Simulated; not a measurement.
# Band gap of SiSe2 (1T monolayer) from density functionals to GW

Wanted: a ladder of band gaps for SiSe2 (1T monolayer), cheapest first.

Main program and level: unnamed code; density functionals, hybrids and G0W0, plane waves, PAW.

Most raw output is cut from this account.

In doubt: masses and optical values from hybrid runs of this build are listed as unsure (step 7), which bears on the screening that GW takes from such a start.

### Step 1. Set-up

The cell holds 3 atoms: 1 Si and 2 Se. Its edges and angles: a = 3.508 Å, b = 3.508 Å, c = 28.900 Å, α = 90.0°, β = 90.0°, γ = 120.0°. Vacuum lies along c.

The structure was relaxed with PBE. The runs that relaxed it are not among those shown. The Coulomb interaction is cut off across the vacuum.

### Step 2. PBE on the 6×6×1 mesh

Levels along a band path, at the cheap level, show where the edges lie and whether the meshes to come will hold them.

This step: DFT, PBE, plane waves, PAW; PAW set soft_1.

File input.yaml:

```yaml
crystal:
  lattice:
    - [3.5082383166, 0.0, 0.0]
    - [-1.7541191583, 3.0382235047, 0.0]
    - [0.0, 0.0, 28.9]
  atoms:
    - { symbol: Si, position: [0.0, 0.0, 0.5] }
    - { symbol: Se, position: [0.3333333333, 0.6666666667, 0.5496987747] }
    - { symbol: Se, position: [0.6666666667, 0.3333333333, 0.4503012253] }
  periodic: [true, true, false]
kpoints:
  mp_grid: { grid: [6, 6, 1] }
  band_path:
    path:
      - [0, 0, 0]
      - [0.5, 0, 0]
      - [0.3333333333333, 0.3333333333333, 0]
      - [0, 0, 0]
    npoints: 10
hamiltonian:
  xc: pbe
  pseudopotentials: { kind: paw, paw: { folder: soft_1 } }
scf:
  occupations: { method: fermi_dirac, width: 0.02 }
  n_extra_bands: 5
output:
  eigenvalues: true
  forces: true
  stress: true
  write_density: true
  write_potential: true
  elf: true
  volumetric_format: npy
```

Started as:

```
$ dft run input.yaml --threads 4 --pin off --max-ram 17510MiB --backend cpu --events-out ev --progress --plain --runs-dir out
```

Elapsed: 2.6 s, on 4 threads of Arm Neoverse V1, shared host; peak memory 0.57 GiB; 9.6 s of CPU time.

Numbers from this step:

- filled bands: 18
- gap: 0.4780 eV
- valence top at: k = (0.150, 0.000, 0.000)
- conduction bottom at: M
- least direct gap: 1.087 eV
- cell height: 28.9 Å
- thickness between outer atoms: 2.873 Å
- ionisation potential (top face): 5.646 eV
- electron affinity (top face): 5.168 eV

The gap is indirect, with the least direct gap 0.61 eV higher.

### Step 3. PBE+SOC on the 9×9×1 mesh

The many-body steps leave out spin-orbit coupling, so its effect is taken from a two-component run, with twice the bands.

This step: DFT, PBE with spin-orbit coupling, plane waves, PAW; PAW set soft_1.

input.yaml, as its differences from that of step 2:

```diff
@@ -11,3 +11,3 @@
 kpoints:
-  mp_grid: { grid: [6, 6, 1] }
+  mp_grid: { grid: [9, 9, 1] }
   band_path:
@@ -21,6 +21,9 @@
   xc: pbe
-  pseudopotentials: { kind: paw, paw: { folder: soft_1 } }
+  pseudopotentials: { kind: paw_fr, paw: { folder: soft_1 } }
 scf:
   occupations: { method: fermi_dirac, width: 0.02 }
-  n_extra_bands: 5
+  n_extra_bands: 10
+magnetization:
+  noncollinear: true
+  spin_orbit: true
 output:
@@ -29,5 +32 @@
   stress: true
-  write_density: true
-  write_potential: true
-  elf: true
-  volumetric_format: npy
```

Elapsed: 33 s, on 4 threads; peak memory 1.2 GiB.

This step gave:

* filled bands: 36
* gap: 0.4841 eV
* valence top at: k = (0.150, 0.000, 0.000)
* conduction bottom at: M
* least direct gap: 1.076 eV
* cell height: 28.9 Å
* thickness between outer atoms: 2.873 Å
* ionisation potential (top face): 5.649 eV
* electron affinity (top face): 5.165 eV

The gap stands +0.01 eV against PBE, no more than the change of mesh can make.

### Step 4. HSE06 on the 6×6×1 mesh

The screened hybrid is the usual rung above semilocal functionals: a quarter of exact exchange, cut off beyond a few ångström.

This step: DFT, HSE06, plane waves, PAW; PAW set soft_1.

File input.yaml:

```yaml
crystal:
  lattice:
    - [3.5082383166, 0.0, 0.0]
    - [-1.7541191583, 3.0382235047, 0.0]
    - [0.0, 0.0, 28.9]
  atoms:
    - { symbol: Si, position: [0.0, 0.0, 0.5] }
    - { symbol: Se, position: [0.3333333333, 0.6666666667, 0.5496987747] }
    - { symbol: Se, position: [0.6666666667, 0.3333333333, 0.4503012253] }
  periodic: [true, true, false]
kpoints:
  mp_grid: { grid: [6, 6, 1] }
  band_path:
    path:
      - [0.0, 0.0, 0.0]
      - [0.5, 0.0, 0.0]
      - [0.3333333333, 0.3333333333, 0.0]
      - [0.15, 0.0, 0.0]
    npoints: 1
hamiltonian:
  xc: hse06
  pseudopotentials: { kind: paw, paw: { folder: soft_1 } }
scf:
  occupations: { method: fixed }
  n_extra_bands: 5
  convergence: { dr2_threshold: 1.0e-10 }
output:
  eigenvalues: true
```

Run time: 54 s. Hardware: 4 threads; peak memory 3.7 GiB; 3.4 min of CPU time.

Numbers from this step:

- gap: 1.122 eV
- valence top at: k = (0.150, 0.000, 0.000)
- conduction bottom at: M
- least direct gap: 1.783 eV
- ionisation potential (top face): 6.172 eV
- electron affinity (top face): 5.050 eV

The gap stands +0.64 eV against PBE.

### Step 5. PBE0 on the 6×6×1 mesh

PBE0 keeps its quarter of exact exchange at all distances, which suits crystals with ε∞ near 4 best.

This step: DFT, PBE0, plane waves, PAW; PAW set soft_1.

input.yaml, as its differences from that of step 4:

```diff
@@ -20,3 +20,3 @@
 hamiltonian:
-  xc: hse06
+  xc: pbe0
   pseudopotentials: { kind: paw, paw: { folder: soft_1 } }
@@ -25,3 +25,2 @@
   n_extra_bands: 5
-  convergence: { dr2_threshold: 1.0e-10 }
 output:
```

The job ended after 52 s (4 threads; peak memory 3.7 GiB; 3.2 min of CPU time).

Numbers from this step:

```
gap                             : 1.794 eV
valence top at                  : k = (0.150, 0.000, 0.000)
conduction bottom at            : M
least direct gap                : 2.473 eV
ionisation potential (top face) : 6.508 eV
electron affinity (top face)    : 4.713 eV
```

The gap stands +1.32 eV against PBE.

### Step 6. G0W0@PBE, 6×6×1 mesh, 597 empty bands, screening to 90 eV, PAW set soft_1 files

Now the one-shot GW correction: screening in the RPA, then the self-energy of the levels asked for. This step takes PAW set soft_1 files.

This step: G0W0 on PBE, plane waves, PAW; PAW set soft_1.

File input.yaml:

```yaml
crystal:
  lattice:
    - [3.5082383166, 0.0, 0.0]
    - [-1.7541191583, 3.0382235047, 0.0]
    - [0.0, 0.0, 28.9]
  atoms:
    - { symbol: Si, position: [0.0, 0.0, 0.5] }
    - { symbol: Se, position: [0.3333333333, 0.6666666667, 0.5496987747] }
    - { symbol: Se, position: [0.6666666667, 0.3333333333, 0.4503012253] }
  periodic: [true, true, false]
kpoints:
  mp_grid: { grid: [6, 6, 1] }
hamiltonian:
  xc: pbe
  pseudopotentials: { kind: paw, paw: { folder: soft_1 } }
scf:
  occupations: { method: fixed }
  convergence: { dr2_threshold: 1.0e-10 }
gw:
  n_empty_bands: 597
  ecut_chi: 90.0
  qp_bands: [v2, c2]
  qp_kpoints: band_edges
  screening: { model: contour_deformation }
```

Elapsed: 4.6 min, on 4 threads; peak memory 3.7 GiB; 18 min of CPU time.

Numbers from this step:

```yaml
bands_summed: 615
plane_waves_in_the_screening_matrix: 615
g0w0_gap_on_the_mesh: 1.526 eV
k_of_the_valence_top: 0, 0.1667, 0
k_of_the_conduction_bottom: 0, -0.5, 0
starting_gap_on_the_mesh: 0.4903 eV
least_direct_g0w0_gap_on_the_computed_points: 2.153 eV
```

The gap on the mesh goes from 0.49 eV to 1.53 eV, a correction of +1.04 eV. Between the two edge states, bare exchange in place of the xc potential would open the gap by 5.34 eV, and correlation takes back 4.30 eV.

### Step 7. G0W0@HSE06, 6×6×1 mesh, 277 empty bands, screening to 54 eV, PAW set soft_1 files

One-shot GW remembers its start. Another functional's orbitals and levels show by how much. Bands and cutoff are not those of the step before, so part of the change comes from them.

This step: G0W0 on HSE06, plane waves, PAW; PAW set soft_1.

input.yaml, as its differences from that of step 6:

```diff
@@ -13,3 +13,3 @@
 hamiltonian:
-  xc: pbe
+  xc: hse06
   pseudopotentials: { kind: paw, paw: { folder: soft_1 } }
@@ -17,6 +17,5 @@
   occupations: { method: fixed }
-  convergence: { dr2_threshold: 1.0e-10 }
 gw:
-  n_empty_bands: 597
-  ecut_chi: 90.0
+  n_empty_bands: 277
+  ecut_chi: 54.0
   qp_bands: [v2, c2]
```

The job ended after 4.5 min (4 threads; peak memory 3.7 GiB; 17 min of CPU time).

Numbers from this step:

```
bands summed                                 : 295
plane waves in the screening matrix          : 275
G0W0 gap on the mesh                         : 1.805 eV
k of the valence top                         : 0, 0.1667, 0
k of the conduction bottom                   : 0, -0.5, 0
starting gap on the mesh                     : 1.135 eV
least direct G0W0 gap on the computed points : 2.482 eV
```

Against the run with 6×6×1 mesh, 597 empty bands, screening to 90 eV, PAW set soft_1 files on PBE, the gap moves by +0.28 eV, while the start moved by +0.64 eV.

### Step 8. All levels together

Times are wall times on 4 threads of Arm Neoverse V1, shared host, good to a factor of about two. G0W0 rows are gaps on the mesh, lowered by the amount that the mesh misses the start's edges, a rough step that assumes the same correction there, and left as they are where G0W0 moved an edge. Each GW time includes its own self-consistent start, and the row with a band path holds that path's cost.

```
     level   mesh  empty bands, cutoff  gap (eV)  least direct gap (eV)     time
       PBE  6×6×1                    -      0.48                   1.09    2.6 s
   PBE+SOC  9×9×1                    -      0.48                   1.08     33 s
     HSE06  6×6×1                    -      1.12                   1.78     54 s
      PBE0  6×6×1                    -      1.79                   2.47     52 s
  G0W0@PBE  6×6×1           597, 90 eV      1.51                      -  4.6 min
G0W0@HSE06  6×6×1           277, 54 eV      1.79                      -  4.5 min
```

### Step 9. Summary of results

* PBE: 0.48 eV
* PBE+SOC: 0.48 eV
* HSE06: 1.12 eV
* PBE0: 1.79 eV
* G0W0@PBE: 1.51 eV (615 bands)
* G0W0@HSE06: 1.79 eV (295 bands)
* how G0W0 is read: gap on the mesh, lowered by the amount that the mesh misses the start's edges, a rough step that assumes the same correction there
* known limits: not at the basis limit; coarse mesh for a sheet; no spin-orbit coupling

What this shows: No functional comes within 0.25 eV of G0W0@PBE. Of the functionals, PBE0 lies nearest G0W0@PBE (+0.28 eV), at 0.19 times its time. The G0W0 values span 0.28 eV over their starting points, which themselves span 0.64 eV; the highest and lowest are at different counts of bands, so the spread is not like for like. PBE0 lies 0.67 eV above HSE06, from the long-range exchange that HSE06 screens away. Spin-orbit coupling changes the gap by about a hundredth of an eV at most, on unlike meshes. The G0W0 rows differ in bands and cutoff, so their differences hold a basis part of either sign. Bands and cutoff are finite, so the gap is not at the basis limit. The miss can reach some tenths of an eV and take either sign; the mesh is an error of its own. The mesh in the plane is coarse for a sheet; gap and any exciton binding can still move on denser ones.

[Paths, hosts, dates, memory and timing lines, banners, echoed tables and standing remarks are left out of the program output.]

[Logs are printed without paths, hosts, clocks, repeated set-up lines and the standing remarks that a program may print on its own settings, such as how far it seeks lower states.]

[Runs of the session that timed out or met a known fault of the program may be left out.]

[Cells called generated may have been cut or substituted from an entry of the Crystallography Open Database or the Materials Project.]

[Hosts, paths, dates, database ids (printed as entryN), source tags and the programs' standing remarks are cut or masked in the printed files.]
